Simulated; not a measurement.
## Σ9 (221) boundary in fcc Cu with O (interstitial): structure and resistance

How much does the Σ9 (221) boundary in fcc Cu with O (interstitial) reflect electrons?

Calculated with an electronic-structure code; plane-wave DFT, PBE, PAW files; relaxation of a bicrystal slab with its lowest layers held; PAW set soft_1, in the first sound run; inputs show where later runs differ.

## 1. Starting point

The cell holds 33 atoms: 32 Cu and 1 O. Cell: a = 2.556 Å, b = 7.668 Å, c = 30.280 Å, α = 90.0°, β = 90.0°, γ = 90.0°. It derives from Cu. built on the (2 2 1) plane; 2 overlapping atoms removed and the grains opened by 0 Å. Vacuum lies along c.

## 2. Relaxing the bicrystal

The boundary is built by mirroring the lower grain in the boundary plane and removing any atoms that overlap; then the O is put in at the boundary. A thin bicrystal slab is relaxed first, with the lowest layers held and the upper grain free to shift and open.

input.yaml reads:

```yaml
crystal:
  lattice:
    - [2.5561627297, 0.0, 0.0]
    - [0.0, 7.6684881892, 0.0]
    - [0.0, 0.0, 30.2797866656]
  atoms:
    - { symbol: Cu, position: [0.9999999997, 0.1111111111, 0.1651266588] }
    - { symbol: Cu, position: [0.4999999997, 0.3888888889, 0.185024201] }
    - { symbol: Cu, position: [0.9999999998, 0.6666666667, 0.2049217432] }
    - { symbol: Cu, position: [0.4999999998, 0.9444444445, 0.2248192854] }
    - { symbol: Cu, position: [0.9999999998, 0.2222222222, 0.2447168276] }
    - { symbol: Cu, position: [0.4999999998, 0.5, 0.2646143698] }
    - { symbol: Cu, position: [0.9999999998, 0.7777777778, 0.284511912] }
    - { symbol: Cu, position: [0.4999999999, 0.0555555556, 0.3044094542] }
    - { symbol: Cu, position: [0.9999999999, 0.3333333333, 0.3243069964] }
    - { symbol: Cu, position: [0.4999999999, 0.6111111111, 0.3442045387] }
    - { symbol: Cu, position: [0.9999999999, 0.8888888889, 0.3641020809] }
    - { symbol: Cu, position: [0.4999999999, 0.1666666667, 0.3839996231] }
    - { symbol: Cu, position: [1.0, 0.4444444444, 0.4038971653] }
    - { symbol: Cu, position: [0.5, 0.7222222222, 0.4237947075] }
    - { symbol: Cu, position: [0.0, 0.0, 0.4436922497] }
    - { symbol: O, position: [0.75, 0.25, 0.4436922497] }
    - { symbol: Cu, position: [1.0, 0.4444444444, 0.4834873341] }
    - { symbol: Cu, position: [0.4999999999, 0.1666666667, 0.5033848763] }
    - { symbol: Cu, position: [0.9999999999, 0.8888888889, 0.5232824185] }
    - { symbol: Cu, position: [0.4999999999, 0.6111111111, 0.5431799608] }
    - { symbol: Cu, position: [0.9999999999, 0.3333333333, 0.563077503] }
    - { symbol: Cu, position: [0.4999999999, 0.0555555556, 0.5829750452] }
    - { symbol: Cu, position: [0.9999999998, 0.7777777778, 0.6028725874] }
    - { symbol: Cu, position: [0.4999999998, 0.5, 0.6227701296] }
    - { symbol: Cu, position: [0.9999999998, 0.2222222222, 0.6426676718] }
    - { symbol: Cu, position: [0.4999999998, 0.9444444445, 0.662565214] }
    - { symbol: Cu, position: [0.9999999998, 0.6666666667, 0.6824627562] }
    - { symbol: Cu, position: [0.4999999997, 0.3888888889, 0.7023602984] }
    - { symbol: Cu, position: [0.9999999997, 0.1111111111, 0.7222578406] }
    - { symbol: Cu, position: [0.4999999997, 0.8333333334, 0.7421553829] }
    - { symbol: Cu, position: [0.9999999997, 0.5555555556, 0.7620529251] }
    - { symbol: Cu, position: [0.4999999997, 0.2777777778, 0.7819504673] }
    - { symbol: Cu, position: [0.9999999996, 0.0, 0.8018480095] }
kpoints:
  mp_grid: { grid: [9, 3, 1] }
hamiltonian:
  xc: pbe
  pseudopotentials: { kind: paw, paw: { folder: soft_1 } }
scf:
  occupations: { method: fermi_dirac, width: 0.1 }
relax:
  f_tol: 0.03
  max_steps: 80
  constraints: [{ sites: [0, 1, 2, 3, 4] }]
```

Command:

```sh
> dft run input.yaml --threads 4 --pin off --max-ram 15360MiB --backend cpu --events-out ev --progress --plain --runs-dir out
```

Numbers of over 12 decimals in the logs are rounded to 6 here.

The log of the run:

```text
Engine: dft, aarch64-unknown-linux-gnu
Pseudopotentials: kind: paw
Pseudopotential: Cu, paw, valence charge 19, recommended cutoff 420 eV (normal), soft_1/Cu.paw
Pseudopotential: O, paw, valence charge 6, recommended cutoff 420 eV (normal), soft_1/O.paw
Functional definition: PBE
  parameter kappa = 0.804
  parameter beta = 0.066725
  exchange = pbe_x(kappa = kappa, mu = beta*pi^2/3)
  correlation = pbe_c(beta = beta)
Crystal: 33 atoms, lattice volume = 593.541 Å³
Basis set: ecut = 420 eV, 11701 PW (Γ), exchange–correlation on 36×108×432 points (8 copies of the dense FFT grid, shifted against one another)
Bands: 369, of which v1, the nominal top of the filled ones, is band 307 counted from 1 (306 counted from 0)
Symmetry: 1 space group operations
Space group: P1 (ITA 1), of the structure as read, at distance tolerance 8.4e-5 Å
k-points: 14 of 27 (time reversal used)
Non-local potential: Cu, projectors of the file, l = 0: 3, l = 1: 2, l = 2: 3, l = 3: 1
Non-local potential: O, projectors of the file, l = 0: 2, l = 1: 2, l = 2: 1
PAW form: soft (Blöchl's): semilocal exchange-correlation on the pseudo side does not see the compensation charge
PAW one-centre angular grid: Cu, 590 points (default); XC on 64 Gauss nodes
PAW one-centre angular grid: O, 110 points (default); XC on 64 Gauss nodes
Initial density: superposition of atomic densities (neutral atoms: chi_scale 0, normalization atom)
Initial wavefunctions: pseudopotential atomic-orbital guess
Functional: x = pbe(κ = 0.804, μ = 0.219515), c = pbe(β = 0.066725)
SCF iter   1: F=—  HF=-212595.846521 eV  |F-HF|=—  |Δ(HF+E_count)|=         —  Δρ=2.11e-1  dr2=1.67e2  ethr=3.10e-3  ⟨swp⟩=5.8  Hψ=18906  notcnv=0  defer=251
preconditioner: auto → LDOS  [metal: Δε(μ)=0.025 eV  Ē_g=8.412 eV  σ=0.100 eV  W_gap=0.06  n_scr=198 (ndim 8)  ℏωp=28.8 eV  f_vac=0.325  D(μ)=15.37/eV (n_scr^D=84)  β→1.0]
SCF iter   2: F=—  HF=-212767.612872 eV  |F-HF|=—  |Δ(HF+E_count)|=    1.72e2  Δρ=4.26e-1  dr2=6.04e2  ethr=3.10e-3  ⟨swp⟩=4.0  Hψ=16293  notcnv=0  defer=562  recentre
SCF iter   3: F=—  HF=-212569.091782 eV  |F-HF|=—  |Δ(HF+E_count)|=    1.99e2  Δρ=5.75e-2  dr2=1.40e1  ethr=3.10e-3  ⟨swp⟩=4.0  Hψ=13300  notcnv=0  defer=621
SCF iter   4: F=—  HF=-212567.064968 eV  |F-HF|=—  |Δ(HF+E_count)|=    2.03e0  Δρ=2.63e-2  dr2=2.40e0  ethr=2.29e-3  ⟨swp⟩=2.5  Hψ=8478  notcnv=0  defer=593
SCF iter   5: F=—  HF=-212566.644804 eV  |F-HF|=—  |Δ(HF+E_count)|=   4.20e-1  Δρ=7.06e-3  dr2=2.37e-1  ethr=3.91e-4  ⟨swp⟩=2.0  Hψ=8812  notcnv=0  defer=596
SCF iter   6: F=—  HF=-212566.646682 eV  |F-HF|=—  |Δ(HF+E_count)|=   1.88e-3  Δρ=3.37e-3  dr2=5.99e-2  ethr=3.86e-5  ⟨swp⟩=2.0  Hψ=7241  notcnv=0  defer=596
SCF iter   7: F=—  HF=-212566.644390 eV  |F-HF|=—  |Δ(HF+E_count)|=   2.29e-3  Δρ=1.08e-3  dr2=8.01e-3  ethr=9.75e-6  ⟨swp⟩=2.0  Hψ=7085  notcnv=0  defer=596
SCF iter   8: F=—  HF=-212566.645575 eV  |F-HF|=—  |Δ(HF+E_count)|=   1.19e-3  Δρ=5.53e-4  dr2=2.13e-3  ethr=1.31e-6  ⟨swp⟩=2.0  Hψ=7309  notcnv=0  defer=596
SCF iter   9: F=—  HF=-212566.645429 eV  |F-HF|=—  |Δ(HF+E_count)|=   1.46e-4  Δρ=2.09e-4  dr2=4.91e-4  ethr=3.47e-7  ⟨swp⟩=2.0  Hψ=6830  notcnv=0  defer=596
SCF iter  10: F=—  HF=-212566.645440 eV  |F-HF|=—  |Δ(HF+E_count)|=   1.12e-5  Δρ=6.67e-5  dr2=3.77e-5  ethr=8.00e-8  ⟨swp⟩=2.0  Hψ=7030  notcnv=0  defer=596
SCF iter  11: F=-212566.645471 eV  HF=-212566.645474 eV  |F-HF|=2.66e-6  |Δ(HF+E_count)|=   3.37e-5  Δρ=5.44e-5  dr2=1.31e-5  ethr=3.66e-9  ⟨swp⟩=4.0  Hψ=16243  notcnv=0
SCF 1 converged in 11 iterations: F = -212566.645471 eV  dr2 = 1.31e-5
  greatest PAW one-centre occupation: 1.000 electrons in one spin orbital (limit 2), on the Cu atom at site 0 (counted from 0), in its partial waves of l = 0
relax step   1: F+E_penalty+E_count = -212566.64547140 eV  Δ(F+E_penalty+E_count) = +0.000e0 eV  max|allowed force component| = 8.670e-1 eV/Å  Δτ_max = 0.0000 Å  (11 SCF iters, dr2 threshold 2.25e-5 eV, accepted)
Initial density: handed on by an earlier stage of this run
Initial wavefunctions: those handed on with the density
iter 1 solved again at ethr=8.59e-6 eV; its pass at ethr=3.10e-3 eV (dr2=5.28e-2 eV) is discarded
SCF iter   1: F=—  HF=-212566.814291 eV  |F-HF|=—  |Δ(HF+E_count)|=         —  Δρ=4.11e-3  dr2=5.59e-2  ethr=8.59e-6  ⟨swp⟩=2.3  Hψ=16614  notcnv=0  defer=592
preconditioner: auto → LDOS  [metal: Δε(μ)=0.030 eV  Ē_g=9.165 eV  σ=0.100 eV  W_gap=0.07  n_scr=198 (ndim 8)  ℏωp=28.8 eV  f_vac=0.323  D(μ)=10.06/eV (n_scr^D=56)  β→1.0]
SCF iter   2: F=—  HF=-212566.806329 eV  |F-HF|=—  |Δ(HF+E_count)|=   7.96e-3  Δρ=3.44e-3  dr2=4.39e-2  ethr=8.59e-6  ⟨swp⟩=2.3  Hψ=8601  notcnv=0  defer=592
SCF iter   3: F=—  HF=-212566.804278 eV  |F-HF|=—  |Δ(HF+E_count)|=   2.05e-3  Δρ=3.41e-3  dr2=4.20e-2  ethr=7.15e-6  ⟨swp⟩=2.0  Hψ=8659  notcnv=0  defer=592
SCF iter   4: F=—  HF=-212566.798030 eV  |F-HF|=—  |Δ(HF+E_count)|=   6.25e-3  Δρ=1.31e-3  dr2=6.21e-3  ethr=6.84e-6  ⟨swp⟩=2.1  Hψ=8472  notcnv=0  defer=592
SCF iter   5: F=—  HF=-212566.796944 eV  |F-HF|=—  |Δ(HF+E_count)|=   1.09e-3  Δρ=4.12e-4  dr2=6.15e-4  ethr=1.01e-6  ⟨swp⟩=2.0  Hψ=8938  notcnv=0  defer=592
SCF iter   6: F=—  HF=-212566.796824 eV  |F-HF|=—  |Δ(HF+E_count)|=   1.20e-4  Δρ=5.25e-5  dr2=1.68e-5  ethr=1.00e-7  ⟨swp⟩=2.1  Hψ=8777  notcnv=0  defer=592
SCF iter   7: F=-212566.796824 eV  HF=-212566.796832 eV  |F-HF|=8.10e-6  |Δ(HF+E_count)|=   8.14e-6  Δρ=4.58e-5  dr2=9.05e-6  ethr=2.73e-9  ⟨swp⟩=3.4  Hψ=13613  notcnv=0
SCF 2 converged in 7 iterations: F = -212566.796824 eV  dr2 = 9.05e-6
relax step   2: F+E_penalty+E_count = -212566.79682422 eV  Δ(F+E_penalty+E_count) = -1.514e-1 eV  max|allowed force component| = 6.123e-1 eV/Å  Δτ_max = 0.0641 Å  (7 SCF iters, dr2 threshold 4.70e-5 eV, accepted)
SCF iter   1: F=—  HF=-212567.060713 eV  |F-HF|=—  |Δ(HF+E_count)|=         —  Δρ=9.60e-3  dr2=2.70e-1  ethr=4.57e-4  ⟨swp⟩=5.9  Hψ=13181  notcnv=0  defer=587
preconditioner: auto → LDOS  [metal: Δε(μ)=0.047 eV  Ē_g=9.150 eV  σ=0.100 eV  W_gap=0.12  n_scr=198 (ndim 8)  ℏωp=28.8 eV  f_vac=0.324  D(μ)=9.95/eV (n_scr^D=56)  β→1.0]
SCF iter   2: F=—  HF=-212567.019629 eV  |F-HF|=—  |Δ(HF+E_count)|=   4.11e-2  Δρ=7.30e-3  dr2=2.37e-1  ethr=4.40e-5  ⟨swp⟩=2.2  Hψ=10451  notcnv=0  defer=598
SCF iter   3: F=—  HF=-212567.017503 eV  |F-HF|=—  |Δ(HF+E_count)|=   2.13e-3  Δρ=8.10e-3  dr2=2.35e-1  ethr=3.87e-5  ⟨swp⟩=2.1  Hψ=8742  notcnv=0  defer=598
SCF iter   4: F=—  HF=-212566.983292 eV  |F-HF|=—  |Δ(HF+E_count)|=   3.42e-2  Δρ=3.45e-3  dr2=4.29e-2  ethr=3.82e-5  ⟨swp⟩=2.0  Hψ=7068  notcnv=0  defer=598
[...]
SCF iter   9: F=-212566.974692 eV  HF=-212566.974693 eV  |F-HF|=1.32e-6  |Δ(HF+E_count)|=   2.96e-6  Δρ=2.28e-5  dr2=3.19e-6  ethr=3.82e-9  ⟨swp⟩=4.0  Hψ=14675  notcnv=0
SCF 3 converged in 9 iterations: F = -212566.974692 eV  dr2 = 3.19e-6
relax step   3: F+E_penalty+E_count = -212566.97469187 eV  Δ(F+E_penalty+E_count) = -1.779e-1 eV  max|allowed force component| = 2.334e-1 eV/Å  Δτ_max = 0.1911 Å  (9 SCF iters, dr2 threshold 2.34e-5 eV, accepted)
[...]
relax step   4: F+E_penalty+E_count = -212567.02140138 eV  Δ(F+E_penalty+E_count) = -4.671e-2 eV  max|allowed force component| = 7.245e-2 eV/Å  Δτ_max = 0.2000 Å  (9 SCF iters, dr2 threshold 7.92e-6 eV, accepted)
[...]
relax step   5: F+E_penalty+E_count = -212567.03029405 eV  Δ(F+E_penalty+E_count) = -8.893e-3 eV  max|allowed force component| = 2.338e-2 eV/Å  Δτ_max = 0.1021 Å  (10 SCF iters, accepted)
[...]
relax step   6: F+E_penalty+E_count = -212567.03144591 eV  Δ(F+E_penalty+E_count) = -1.152e-3 eV  max|allowed force component| = 3.782e-2 eV/Å  Δτ_max = 0.0585 Å  (9 SCF iters, accepted)
SCF iter   1: F=—  HF=-212567.032657 eV  |F-HF|=—  |Δ(HF+E_count)|=         —  Δρ=1.15e-3  dr2=3.50e-3  ethr=6.49e-6  ⟨swp⟩=3.4  Hψ=9724  notcnv=0  defer=595
preconditioner: auto → LDOS  [metal: Δε(μ)=0.058 eV  Ē_g=9.171 eV  σ=0.100 eV  W_gap=0.14  n_scr=198 (ndim 8)  ℏωp=28.8 eV  f_vac=0.325  D(μ)=9.67/eV (n_scr^D=56)  β→1.0]
SCF iter   2: F=—  HF=-212567.031586 eV  |F-HF|=—  |Δ(HF+E_count)|=   1.07e-3  Δρ=3.47e-4  dr2=7.46e-4  ethr=5.70e-7  ⟨swp⟩=2.5  Hψ=9349  notcnv=0  defer=595
SCF iter   3: F=—  HF=-212567.031388 eV  |F-HF|=—  |Δ(HF+E_count)|=   1.98e-4  Δρ=2.80e-4  dr2=2.86e-4  ethr=1.22e-7  ⟨swp⟩=3.0  Hψ=11034  notcnv=0  defer=595
SCF iter   4: F=—  HF=-212567.031341 eV  |F-HF|=—  |Δ(HF+E_count)|=   4.75e-5  Δρ=1.06e-4  dr2=4.22e-5  ethr=4.65e-8  ⟨swp⟩=2.0  Hψ=8636  notcnv=0  defer=595
SCF iter   5: F=—  HF=-212567.031942 eV  |F-HF|=—  |Δ(HF+E_count)|=   6.02e-4  Δρ=3.41e-5  dr2=3.90e-6  ethr=6.87e-9  ⟨swp⟩=2.0  Hψ=8475  notcnv=0  defer=595
SCF iter   6: F=—  HF=-212567.031942 eV  |F-HF|=—  |Δ(HF+E_count)|=   2.83e-8  Δρ=1.82e-5  dr2=1.26e-6  ethr=6.35e-10  ⟨swp⟩=2.1  Hψ=8637  notcnv=0  defer=595
SCF iter   7: F=—  HF=-212567.031942 eV  |F-HF|=—  |Δ(HF+E_count)|=   9.44e-8  Δρ=5.63e-6  dr2=1.20e-7  ethr=2.04e-10  ⟨swp⟩=2.1  Hψ=7245  notcnv=0  defer=595
SCF iter   8: F=-212567.031942 eV  HF=-212567.031942 eV  |F-HF|=1.89e-8  |Δ(HF+E_count)|=   4.60e-9  Δρ=2.66e-6  dr2=2.74e-8  ethr=1.63e-11  ⟨swp⟩=4.0  Hψ=15960  notcnv=0
SCF 7 converged in 8 iterations: F = -212567.031942 eV  dr2 = 2.74e-8
relax step   7: F+E_penalty+E_count = -212567.03194225 eV  Δ(F+E_penalty+E_count) = -4.963e-4 eV  max|allowed force component| = 6.497e-3 eV/Å  Δτ_max = 0.0236 Å  (8 SCF iters, accepted)
SCF converged after 8 iterations
Free energy (F): -212567.031942 eV
Harris-Foulkes:  -212567.031942 eV  (|F-HF|=1.89e-8)
Internal energy: -212566.714526 eV  (E = F + TS)
E sigma→0 (E₀):  -212566.873234 eV
Entropy (-TS):   -0.317416 eV (-9.619 meV/atom)
Fermi energy:    8.935601 eV
--- Per-component energies (eV) ---
  E_band       = -16188.223011
  E_kinetic    = 8529.717836
  E_local      = -1159674.019443  (includes V_loc(G=0)·N_el)
  E_nonlocal   = 28570.884504
  E_hartree    = 566564.640615
  E_xc         = -2265.592037
  E_vxc        = -2923.379951  (∫ρ·V_xc dr)
  E_paw        = -58271.112583  (= ΣΔE_a)
  E_vpaw       = -23820.736698  (= ΣTr[D̂ρ^β])
  E_aug_tail   = 0.030904  (compensation charges beyond the density's cutoff)
  E_ewald      = 403978.735677
  E_smearing   = -0.317416  (= −TS)
  E_closure    = -0.000000  (closes the sum)
  Σ components = -212567.031942   (vs F -212567.031942, Δ=0.00e0)
--- Forces (eV/Å), atoms counted from 1 ---
  atom   1  Cu    -0.00033884     0.10157069     0.40739557
  atom   2  Cu    -0.00084836    -0.04593585    -0.05686917
  atom   3  Cu     0.00256780     0.06671683    -0.11593213
  atom   4  Cu    -0.00483800    -0.04469080    -0.26813416
  atom   5  Cu    -0.00347334    -0.07622652     0.03483379
  atom   6  Cu    -0.00004241     0.00022237    -0.00004335
  atom   7  Cu     0.00008728     0.00048853    -0.00040209
  atom   8  Cu    -0.00015182    -0.00135183    -0.00183025
  atom   9  Cu    -0.00085765     0.00179855    -0.00031395
  atom  10  Cu    -0.00005393     0.00137839     0.00064091
  atom  11  Cu    -0.00027137    -0.00221833     0.00085254
  atom  12  Cu    -0.00012010     0.00142253    -0.00114379
  atom  13  Cu     0.00014506    -0.00157062    -0.00349567
  atom  14  Cu    -0.00017681     0.00649712     0.00083524
  atom  15  Cu    -0.00047125    -0.00313894     0.00397373
  atom  16  O      0.00303343    -0.00338333     0.00633519
  atom  17  Cu     0.00007295    -0.00346334     0.00197888
  atom  18  Cu     0.00046109     0.00211510    -0.00460717
  atom  19  Cu     0.00155138    -0.00150543    -0.00235870
  atom  20  Cu     0.00046140    -0.00075471    -0.00136904
  atom  21  Cu    -0.00038809     0.00064042     0.00100923
  atom  22  Cu     0.00019504     0.00059042     0.00204870
  atom  23  Cu     0.00059816     0.00083175    -0.00061025
  atom  24  Cu     0.00038043    -0.00073927    -0.00059870
  atom  25  Cu     0.00027265    -0.00038681    -0.00224039
  atom  26  Cu     0.00023058     0.00002362    -0.00117868
  atom  27  Cu     0.00025245     0.00076239    -0.00029752
  atom  28  Cu     0.00021908    -0.00030977    -0.00034345
  atom  29  Cu     0.00022048    -0.00015056     0.00035127
  atom  30  Cu     0.00036816     0.00014730     0.00148224
  atom  31  Cu     0.00039141     0.00048432     0.00051642
  atom  32  Cu     0.00023404    -0.00023518     0.00124425
  atom  33  Cu     0.00023676     0.00040856    -0.00175814
  max |Σ_I F_I| component: 5.23e-5 eV/Å
--- Relaxed structure (7 steps of the walk, 7 accepted, 0 SCFs on fresh bases) ---
  F+E_penalty+E_count = -212567.03194225 eV   max|allowed force component| = 6.497e-3 eV/Å
  atoms:
    - { symbol: Cu, position: [1.000000, 0.111111, 0.165127] }
    - { symbol: Cu, position: [0.500000, 0.388889, 0.185024] }
    - { symbol: Cu, position: [1.000000, 0.666667, 0.204922] }
    - { symbol: Cu, position: [0.4999999998, 0.944444, 0.224819] }
    - { symbol: Cu, position: [1.000000, 0.222222, 0.244717] }
    - { symbol: Cu, position: [0.500624, 0.503242, 0.263523] }
    - { symbol: Cu, position: [0.998507, 0.783847, 0.284454] }
    - { symbol: Cu, position: [0.498360, 0.056817, 0.306486] }
    - { symbol: Cu, position: [1.003644, 0.340490, 0.323541] }
    - { symbol: Cu, position: [0.497117, 0.619876, 0.342816] }
    - { symbol: Cu, position: [1.002969, 0.882993, 0.368000] }
    - { symbol: Cu, position: [0.510840, 0.176566, 0.383090] }
    - { symbol: Cu, position: [0.991011, 0.473210, 0.401670] }
    - { symbol: Cu, position: [0.491308, 0.722492, 0.443759] }
    - { symbol: Cu, position: [-0.00384568, 0.0035865, 0.442661] }
    - { symbol: O, position: [0.837650, 0.265171, 0.442285] }
    - { symbol: Cu, position: [0.991895, 0.470336, 0.483656] }
    - { symbol: Cu, position: [0.511495, 0.175774, 0.502302] }
    - { symbol: Cu, position: [1.001307, 0.883395, 0.517411] }
    - { symbol: Cu, position: [0.495819, 0.619374, 0.542212] }
    - { symbol: Cu, position: [1.001935, 0.340364, 0.561865] }
    - { symbol: Cu, position: [0.495351, 0.056490, 0.579045] }
    - { symbol: Cu, position: [0.995617, 0.783109, 0.600955] }
    - { symbol: Cu, position: [0.497097, 0.505311, 0.622151] }
    - { symbol: Cu, position: [0.995781, 0.224015, 0.640531] }
    - { symbol: Cu, position: [0.495875, 0.946643, 0.660586] }
    - { symbol: Cu, position: [0.996216, 0.671292, 0.681852] }
    - { symbol: Cu, position: [0.495840, 0.390916, 0.701128] }
    - { symbol: Cu, position: [0.995755, 0.110264, 0.720154] }
    - { symbol: Cu, position: [0.495741, 0.829371, 0.742764] }
    - { symbol: Cu, position: [0.995498, 0.555192, 0.761492] }
    - { symbol: Cu, position: [0.495699, 0.281024, 0.780169] }
    - { symbol: Cu, position: [0.995723, 0.00790064, 0.797397] }
```

Elapsed: 20 min, on 4 threads of Arm Neoverse V1, shared host; peak memory 5.1 GiB.

This run has no spin polarisation, although Cu can carry a moment.

Step by step:

| step | energy less that of the first step (eV) | largest force component (eV/Å) |
| --- | --- | --- |
| 1 | 0.0000 | 0.8670 |
| 2 | -0.1514 | 0.6123 |
| 3 | -0.3292 | 0.2334 |
| 4 | -0.3759 | 0.0724 |
| 5 | -0.3848 | 0.0234 |
| 6 | -0.3860 | 0.0378 |
| 7 | -0.3865 | 0.0065 |

The atoms that moved most (Å):

| atom | dx | dy | dz | length |
| --- | --- | --- | --- | --- |
| Cu14 | -0.022 | 0.002 | 0.605 | 0.605 |
| O16 | 0.224 | 0.116 | -0.043 | 0.256 |
| Cu13 | -0.023 | 0.221 | -0.067 | 0.232 |
| Cu17 | -0.021 | 0.199 | 0.005 | 0.200 |
| Cu19 | 0.003 | -0.042 | -0.178 | 0.183 |
| Cu33 | -0.011 | 0.061 | -0.135 | 0.148 |
| Cu11 | 0.008 | -0.045 | 0.118 | 0.127 |
| Cu22 | -0.012 | 0.007 | -0.119 | 0.120 |

Numbers from this step:

- free energy: -212567.0319 eV
- energy at zero smearing: -212566.8732 eV
- Fermi energy: 8.936 eV

The largest force component on a free atom ends at 0.0065 eV/Å, under the tolerance of 0.03, after 7 steps.

(Part 1 of 2 ends here.)

[Logs are printed without paths, hosts, clocks, repeated set-up lines and the standing remarks that a program may print on its own settings, such as how far it seeks lower states.]

[Hosts, paths, dates, database ids (printed as entryN), source tags and the programs' standing remarks are cut or masked in the printed files.]
